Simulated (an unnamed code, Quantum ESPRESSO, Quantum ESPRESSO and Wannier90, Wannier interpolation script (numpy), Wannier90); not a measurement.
**Berry curvature and Hall response of free-standing triangular Pd monolayer, spacing 3.069 A**

Wanted: a Wannier model of free-standing triangular Pd monolayer, spacing 3.069 A with spin–orbit coupling, checked against the run, and its Hall response.

Calculated with Quantum ESPRESSO and Wannier90; PBEsol, plane waves, spinors with spin–orbit coupling; Wannier interpolation.

In doubt: a PseudoDojo file used here is known to give poor structures and forces, which bears on pressures, cells, forces and phonons.

**1. The structure**

The cell holds 1 atom: 1 Pd. Its edges and angles: a = 3.069 Å, b = 3.069 Å, c = 14.000 Å, α = 90.0°, β = 90.0°, γ = 120.0°. model lattice. Vacuum lies along c.

 

**2. Self-consistent run**

Without spin–orbit coupling the anomalous Hall conductivity of a collinear magnet vanishes, so the run uses two-component states. It also sets the energy scale for the windows of the Wannier step. With the coupling on, the direction of the moments lowers the symmetry and decides which components may be finite.

Starting order: parallel moments, majority spin along (0.00, 0.00, 1.00).

The input, scf.in:

```
&control
  calculation = 'scf', prefix = 'w', outdir = './tmp', pseudo_dir = './pseudo'
/
&system
  ibrav = 0, nat = 1, ntyp = 1
  ecutwfc = 70
  occupations = 'smearing', smearing = 'fd', degauss = 0.003675
  nbnd = 29
  noncolin = .true., lspinorb = .true.
  starting_magnetization(1) = 0.050, angle1(1) = 0.0000, angle2(1) = 0.0000
/
&electrons
  conv_thr = 1e-09, mixing_beta = 0.4, mixing_mode = 'plain', electron_maxstep = 100
/
CELL_PARAMETERS angstrom
 3.06900000 0.00000000 0.00000000
 -1.53450000 2.65783200 0.00000000
 0.00000000 0.00000000 14.00000000
ATOMIC_SPECIES
 Pd 1.0 Pd.upf
ATOMIC_POSITIONS crystal
 Pd 0.00000000 0.00000000 0.50000000
K_POINTS automatic
 8 8 1 0 0 0
```

On the command line:

```console
$ OMP_NUM_THREADS=1 mpirun -n 4 pw.x -nk 4 -in scf.in > scf.out
```

What it wrote:

```text
[excerpt: banner, timings and solver notes left out]
Program PWSCF v.7.5 starts
     bravais-lattice index     =            0
     lattice parameter (alat)  =       5.7996  a.u.
     unit-cell volume          =     770.6356 (a.u.)^3
     number of atoms/cell      =            1
     number of atomic types    =            1
     number of electrons       =        18.00
     number of Kohn-Sham states=           29
     kinetic-energy cutoff     =      70.0000  Ry
     charge density cutoff     =     280.0000  Ry
     scf convergence threshold =      1.0E-09
     mixing beta               =       0.4000
     number of iterations used =            8  plain     mixing
     Exchange-correlation= PBESOL
                           (   1   4  10   8   0   0   0)
     Noncollinear calculation with spin-orbit
     celldm(1)=   5.799569  celldm(2)=   0.000000  celldm(3)=   0.000000
     celldm(4)=   0.000000  celldm(5)=   0.000000  celldm(6)=   0.000000
     crystal axes: (cart. coord. in units of alat)
               a(1) = (   1.000000   0.000000   0.000000 )
               a(2) = (  -0.500000   0.866025   0.000000 )
               a(3) = (   0.000000   0.000000   4.561746 )
     reciprocal axes: (cart. coord. in units 2 pi/alat)
               b(1) = (  1.000000  0.577350 -0.000000 )
               b(2) = (  0.000000  1.154701  0.000000 )
               b(3) = (  0.000000 -0.000000  0.219214 )
     PseudoPot. # 1 for Pd read from file:
     ./pseudo/Pd.upf
     Pseudo is Norm-conserving + core correction, Zval = 18.0
     Generated using ONCVPSP code by D. R. Hamann
     atomic species   valence    mass     pseudopotential
     Pd               18.00     1.00000     Pd( 1.00)
     24 Sym. Ops., with inversion, found
   Cartesian axes
     site n.     atom                  positions (alat units)
         1        Pd     tau(   1) = (   0.0000000   0.0000000   2.2808732  )
     number of k points=    10  Fermi-Dirac smearing, width (Ry)=  0.0037
                       cart. coord. in units 2pi/alat
        k(    1) = (   0.0000000   0.0000000   0.0000000), wk =   0.0156250
        k(    2) = (   0.0000000   0.1443376   0.0000000), wk =   0.0937500
        k(    3) = (   0.0000000   0.2886751   0.0000000), wk =   0.0937500
        k(    4) = (   0.0000000   0.4330127   0.0000000), wk =   0.0937500
        k(    5) = (   0.0000000  -0.5773503   0.0000000), wk =   0.0468750
        k(    6) = (   0.1250000   0.2165063   0.0000000), wk =   0.0937500
        k(    7) = (   0.1250000   0.3608439   0.0000000), wk =   0.1875000
        k(    8) = (   0.1250000   0.5051815   0.0000000), wk =   0.1875000
[... cut ...]
          k = 0.1250 0.3608 0.0000 (  7615 PWs)   bands (ev):
   -85.4594 -85.1930 -54.2805 -54.1569 -49.9743 -49.7015 -49.6566 -49.5390
    -4.7281  -4.5348  -3.9851  -3.8756  -3.6408  -3.5833  -3.1346  -3.0432
    -2.8162  -2.7845  -1.7001  -1.5741   3.1198   3.1827   5.2418   5.2448
     6.5424   6.5518   6.7994   6.8115   7.6406
          k = 0.1250 0.5052 0.0000 (  7633 PWs)   bands (ev):
   -85.4574 -85.1911 -54.2883 -54.1640 -49.9904 -49.7187 -49.6588 -49.5412
    -4.9404  -4.7462  -4.1725  -3.9388  -3.2981  -3.2030  -2.9905  -2.8850
    -2.8004  -2.6459   0.4790   0.5609   3.9730   4.0768   5.0070   5.0704
     7.2229   7.2259   8.0125   8.0398   8.7482
          k = 0.2500 0.4330 0.0000 (  7620 PWs)   bands (ev):
   -85.4574 -85.1911 -54.2882 -54.1640 -49.9901 -49.7156 -49.6620 -49.5416
    -4.4724  -4.2767  -4.0304  -3.8379  -3.7554  -3.6313  -3.3424  -3.1345
    -2.9327  -2.7423   0.3848   0.4937   4.8289   4.8921   5.9407   6.0300
     6.8899   6.9071   6.9120   6.9669   8.1962
          k = 0.2500 0.5774 0.0000 (  7630 PWs)   bands (ev):
   -85.4566 -85.1903 -54.2914 -54.1669 -49.9966 -49.7210 -49.6646 -49.5427
    -4.4364  -4.2434  -4.0242  -3.8041  -3.5931  -3.5914  -3.3381  -3.2968
    -2.9780  -2.7879   2.8324   2.9068   3.3211   3.4376   6.0169   6.0899
     6.4599   6.5297   8.1593   8.1895   9.1338
     the Fermi energy is    -2.6360 ev
!    total energy              =    -269.53927461 Ry
     estimated scf accuracy    <          8.2E-10 Ry
     smearing contrib. (-TS)   =      -0.00260172 Ry
     internal energy E=F+TS    =    -269.53667289 Ry
     The total energy is F=E-TS. E is the sum of the following terms:
     one-electron contribution =    -599.92069345 Ry
     hartree contribution      =     298.35217733 Ry
     xc contribution           =     -40.74168218 Ry
     ewald contribution        =      72.77352541 Ry
     total magnetization       =     0.00     0.00     0.37 Bohr mag/cell
     absolute magnetization    =     0.38 Bohr mag/cell
     convergence has been achieved in  14 iterations
     XML data file, charge density, pseudopotentials, collected wavefunctions
     Called by init_run:
     Called by electrons:
     Called by c_bands:
     Called by *egterg:
     Called by h_psi:
                                        0.00s GPU  (     144 calls)
     General routines
     Parallel routines
=------------------------------------------------------------------------------=
   JOB DONE.
=------------------------------------------------------------------------------=
=------------------------------------------------------------------------------=
   JOB DONE.
=------------------------------------------------------------------------------=
```

Elapsed: 25 s, on 4 MPI ranks of Intel Xeon Platinum 8375C at 2.90GHz (Ice Lake), shared host.

Numbers from this step:

```yaml
fermi_energy: -2.636 eV
magnetization: 0, 0, 0.37 μB
absolute_magnetization: 0.38 μB
```

Spin moment in the sphere by atom:

```
atom  x (μB)  y (μB)  z (μB)   size
 Pd1   0.000   0.000   0.364  0.364
```

The run ends ferromagnetic, in the typed pattern.

**3. States along a path**

A path that lies mostly off the mesh serves as the test of the interpolation.

The input, bands.in:

```
&control
  calculation = 'bands', prefix = 'w', outdir = './tmp', pseudo_dir = './pseudo', verbosity = 'low'
/
&system
  ibrav = 0, nat = 1, ntyp = 1
  ecutwfc = 70
  occupations = 'smearing', smearing = 'fd', degauss = 0.003675
  nbnd = 29
  noncolin = .true., lspinorb = .true.
  starting_magnetization(1) = 0.050, angle1(1) = 0.0000, angle2(1) = 0.0000
/
&electrons
  conv_thr = 1e-09, mixing_beta = 0.4, mixing_mode = 'plain', electron_maxstep = 100, diago_full_acc = .true.
/
CELL_PARAMETERS angstrom
 3.06900000 0.00000000 0.00000000
 -1.53450000 2.65783200 0.00000000
 0.00000000 0.00000000 14.00000000
ATOMIC_SPECIES
 Pd 1.0 Pd.upf
ATOMIC_POSITIONS crystal
 Pd 0.00000000 0.00000000 0.50000000
K_POINTS crystal_b
4
 0.00000000 0.00000000 0.00000000 10
 0.50000000 0.00000000 0.00000000 10
 0.33333333 0.33333334 0.00000000 10
 0.00000000 0.00000000 0.00000000 10
```

On the command line:

```console
$ OMP_NUM_THREADS=1 mpirun -n 4 pw.x -nk 4 -in bands.in > bands.out
```

What it wrote:

```text
[excerpt: banner, timings and solver notes left out]
[banner, memory and clock lines left out]
     bravais-lattice index     =            0
     lattice parameter (alat)  =       5.7996  a.u.
     unit-cell volume          =     770.6356 (a.u.)^3
     number of atoms/cell      =            1
     number of atomic types    =            1
     number of electrons       =        18.00
     number of Kohn-Sham states=           29
     kinetic-energy cutoff     =      70.0000  Ry
     charge density cutoff     =     280.0000  Ry
     Exchange-correlation= PBESOL
[...]
-2.9051  -2.7905  -2.6896  -2.5079   0.2744   0.3222   3.0447   3.0487
     4.1766   4.1809   4.7014   4.7155   7.7139
          k = 0.0000 0.0000 0.0000 (  7649 PWs)   bands (ev):
   -85.4655 -85.1993 -54.2577 -54.1361 -49.9263 -49.6513 -49.6488 -49.5322
    -5.7042  -5.6225  -4.2151  -3.9853  -3.8170  -3.5844  -3.4466  -3.3199
    -2.8760  -2.7570  -2.6458  -2.4702   0.1500   0.1936   2.9758   2.9799
     4.0991   4.1031   4.6354   4.6496   7.6350
     XML data file, pseudopotentials, collected wavefunctions
                                        0.00s GPU  (     431 calls)
                                        0.00s GPU  (     431 calls)
```

Run time: 34 s. Hardware: 4 MPI ranks; 2.2 min of CPU time.

**4. Non-self-consistent run**

This interface needs every point of a uniform mesh, without symmetry, and many empty states for the outer window.

The input, nscf.in:

```
&control
  calculation = 'nscf', prefix = 'w', outdir = './tmp', pseudo_dir = './pseudo', verbosity = 'low'
/
&system
  ibrav = 0, nat = 1, ntyp = 1
  ecutwfc = 70
  occupations = 'smearing', smearing = 'fd', degauss = 0.003675
  nbnd = 89
  noncolin = .true., lspinorb = .true.
  starting_magnetization(1) = 0.050, angle1(1) = 0.0000, angle2(1) = 0.0000
  nosym = .true., noinv = .true.
/
&electrons
  conv_thr = 1e-09, mixing_beta = 0.4, mixing_mode = 'plain', electron_maxstep = 100, diago_full_acc = .true.
/
CELL_PARAMETERS angstrom
 3.06900000 0.00000000 0.00000000
 -1.53450000 2.65783200 0.00000000
 0.00000000 0.00000000 14.00000000
ATOMIC_SPECIES
 Pd 1.0 Pd.upf
ATOMIC_POSITIONS crystal
 Pd 0.00000000 0.00000000 0.50000000
K_POINTS crystal
25
 0.0000000000 0.0000000000 0.0000000000 0.04000000
 0.0000000000 0.2000000000 0.0000000000 0.04000000
 0.0000000000 0.4000000000 0.0000000000 0.04000000
 ... (the rest of the uniform mesh)
```

On the command line:

```console
$ OMP_NUM_THREADS=1 mpirun -n 4 pw.x -nk 4 -in nscf.in > nscf.out
```

What it wrote:

```text
[excerpt: banner, timings and solver notes left out]
[banner, memory and clock lines left out]
     bravais-lattice index     =            0
     lattice parameter (alat)  =       5.7996  a.u.
     unit-cell volume          =     770.6356 (a.u.)^3
     number of atoms/cell      =            1
     number of atomic types    =            1
     number of electrons       =        18.00
     number of Kohn-Sham states=           89
     kinetic-energy cutoff     =      70.0000  Ry
     charge density cutoff     =     280.0000  Ry
[...]
18.7917  18.7986  18.8292  18.8371  19.0102  19.0288  19.1768  19.1971
    20.3566  20.4223  21.8924  21.9171  22.3538  22.3905  22.5902  22.6216
    23.4551  23.4747  23.7226  23.7626  23.8818  23.8894  24.6035  24.6247
    24.8282  24.8558  25.3106  25.3464  26.6034  26.6105  26.8699  26.8764
    27.7372
     the Fermi energy is    -2.6082 ev
     (compare with:    -2.6360 eV, computed in scf)
     XML data file, pseudopotentials, collected wavefunctions
                                        0.00s GPU  (     558 calls)
                                        0.00s GPU  (     558 calls)
```

Wall time 2 min (4 MPI ranks); 8.1 min of CPU time.

**5. Overlaps, projections and spin matrices**

Overlaps between neighbouring points give spreads and the position operator; the spin matrices serve the spin current.

The input, pw2wan.in:

```
&inputpp
  outdir = './tmp', prefix = 'w', seedname = 'w'
  write_mmn = .true., write_amn = .true., write_spn = .true., spn_formatted = .true.
/
```

On the command line:

```console
$ OMP_NUM_THREADS=1 mpirun -n 4 pw2wannier90.x -in pw2wan.in > pw2wannier90.out
```

What it wrote:

```text
[excerpt: banner, timings and solver notes left out]
[banner, memory and clock lines left out]
     Reading nscf_save data
     ./tmp/w.save/
     IMPORTANT: XC functional enforced from input :
     Exchange-correlation= PBESOL
                           (   1   4  10   8   0   0   0)
     Any further DFT definition will be discarded
     Please, verify this is what you really want
     Reading collected, re-writing distributed wavefunctions
      Spin CASE ( non-collinear )
  Wannier mode is: standalone
  -----------------
  *** Reading nnkp
  -----------------
[...]
0.000000    0.000000    2.280873  1  1  1    1.000000
[... cut ...]
  *** Compute  A projections
  Number of local k points =       25
  AMN calculated
  ---------------
  *** Compute  M
  ---------------
  Number of local k points =       25
  MMN calculated
  ------------------
  *** Compute  Spin
  ------------------
  Number of local k points =       25
  SPIN calculated
  *** Orbital terms are not computed
  *** SHC terms are not computed
  ----------------
  *** Write bands
  ----------------
  *** Plot info is not printed
  *** Parity info is not printed
  ------------
  *** Stop pp
  ------------
     Internal routines:
     Internal routines:
```

The job ended after 17 s (4 MPI ranks).

**6. Wannier90**

Wannier90 first disentangles the subspace, then fixes the gauge.

The input, w.win:

```
num_wann = 18
num_bands = 81
exclude_bands = 1-8
dis_win_max = 25.78
dis_froz_max = 0.36
dis_num_iter = 200
dis_conv_tol = 1e-7
dis_mix_ratio = 0.8
num_iter = 200
conv_tol = 1e-6
conv_window = 4
num_print_cycles = 50
guiding_centres = true
spinors = true
spn_formatted = true
write_u_matrices = true
begin projections
f=0.000000,0.000000,0.500000:s;p;d
end projections
begin unit_cell_cart
ang
 3.06900000 0.00000000 0.00000000
 -1.53450000 2.65783200 0.00000000
 0.00000000 0.00000000 14.00000000
end unit_cell_cart
begin atoms_frac
Pd 0.00000000 0.00000000 0.50000000
end atoms_frac
mp_grid = 5 5 1
begin kpoints
 0.0000000000 0.0000000000 0.0000000000
 0.0000000000 0.2000000000 0.0000000000
 0.0000000000 0.4000000000 0.0000000000
 ... (the rest of the uniform mesh)
end kpoints
```

On the command line:

```console
$ OMP_NUM_THREADS=1 mpirun -n 4 wannier90.x w > wannier90.out
```

What it wrote:

```text
[excerpt: banners, tables of k-points and intermediate centres left out]
                                    SYSTEM
                                    ------
                              Lattice Vectors (Ang)
                    a_1     3.069000   0.000000   0.000000
                    a_2    -1.534500   2.657832   0.000000
                    a_3     0.000000   0.000000  14.000000
                   Unit Cell Volume:     114.19641  (Ang^3)
                        Reciprocal-Space Vectors (Ang^-1)
                    b_1     2.047307   1.182013  -0.000000
                    b_2     0.000000   2.364027   0.000000
                    b_3     0.000000  -0.000000   0.448799
 *----------------------------------------------------------------------------*
 |   Site       Fractional Coordinate          Cartesian Coordinate (Ang)     |
 +----------------------------------------------------------------------------+
 | pd   1   0.00000   0.00000   0.50000   |    0.00000   0.00000   7.00000    |
 *----------------------------------------------------------------------------*
                                ------------
                                K-POINT GRID
                                ------------
             Grid size =  5 x  5 x  1      Total points =   25
 *---------------------------------- MAIN ------------------------------------*
 |  Number of Wannier Functions               :                18             |
 |  Number of Objective Wannier Functions     :                18             |
 |  Number of input Bloch states              :                81             |
 |  Output verbosity (1=low, 5=high)          :                 1             |
[... cut ...]
 +---------------------------------------------------------------------+<-- DIS
[... further iterations ...]
             <<<      Delta < 1.000E-07  over  3 iterations     >>>
             <<< Disentanglement convergence criteria satisfied >>>
        Final Omega_I    15.94231380 (Ang^2)
 +----------------------------------------------------------------------------+
 Writing checkpoint file w.chk... done
 *------------------------------- WANNIERISE ---------------------------------*
[... further iterations ...]
 Initial State
[... further iterations ...]
    100    -0.207E-02     0.0487486463       20.7007005856       1.36  <-- CONV
    150    -0.761E-03     0.0266045001       20.6498113865       1.54  <-- CONV
    200    -0.142E-02     0.0409930694       20.5977706150       1.72  <-- CONV
 Final State
  WF centre and spread    1  (  0.404395, -0.312246,  6.440894 )     1.32931558
  WF centre and spread    2  ( -0.306819, -0.111532, -6.219246 )     1.32561316
  WF centre and spread    3  ( -0.353086, -0.379632, -6.465996 )     1.33276561
  WF centre and spread    4  (  0.300747,  0.109422,  6.209939 )     1.32318596
  WF centre and spread    5  (  0.536260, -0.071054, -6.471691 )     1.33774015
  WF centre and spread    6  (  0.605327,  0.040104, -6.619759 )     1.34492415
  WF centre and spread    7  ( -0.204169,  0.489706, -6.522906 )     1.29749280
  WF centre and spread    8  ( -0.076802,  0.644286, -6.890890 )     1.37405126
  WF centre and spread    9  ( -0.031950,  0.008884, -6.998108 )     0.73736337
  WF centre and spread   10  ( -0.601906, -0.041613,  6.628971 )     1.37664545
  WF centre and spread   11  ( -0.524708, -0.108016,  6.462430 )     1.33855360
  WF centre and spread   12  (  0.003689,  0.000787,  6.996330 )     0.75025159
  WF centre and spread   13  (  0.129256,  0.520662,  6.561597 )     1.29801933
  WF centre and spread   14  (  0.000085,  0.002347,  6.988816 )     0.78053280
  WF centre and spread   15  (  0.003959, -0.203893,  6.987719 )     0.84791860
  WF centre and spread   16  (  0.074899, -0.644102,  6.905377 )     1.37460200
  WF centre and spread   17  (  0.039780,  0.058750, -6.994069 )     0.73209570
  WF centre and spread   18  ( -0.000579,  0.000076,  6.999979 )     0.69669949
  Sum of centres and spreads ( -0.001623,  0.002937, 13.999386 )    20.59777061
         Spreads (Ang^2)       Omega I      =    15.942313805
        ================       Omega D      =     0.012406702
                               Omega OD     =     4.643050108
    Final Spread (Ang^2)       Omega Total  =    20.597770615
 Writing checkpoint file w.chk... done
 *---------------------------------------------------------------------------*
 |                               PLOTTING                                    |
 *---------------------------------------------------------------------------*
 *===========================================================================*
 *===========================================================================*
 All done: wannier90 exiting
```

This step gave:

```
gauge-invariant spread : 15.94 Å²
diagonal spread        : 0.01241 Å²
off-diagonal spread    : 4.643 Å²
total spread           : 20.60 Å²
```

[end of part 1 of 3]

[Logs and program files are shortened in this print: banners, set-up blocks, solver, clock and traceback lines can be left out without a mark of their own.]

[Logs are printed without paths, hosts, clocks, repeated set-up lines and the standing remarks that a program may print on its own settings, such as how far it seeks lower states.]

[Hosts, paths, dates, database ids (printed as entryN), source tags and the programs' standing remarks are cut or masked in the printed files.]

[Where a cell is said to come from a database of computed structures, the database is the Materials Project.]

[Lattice constants of own cells that a recipe calls measured were typed without a cited source.]
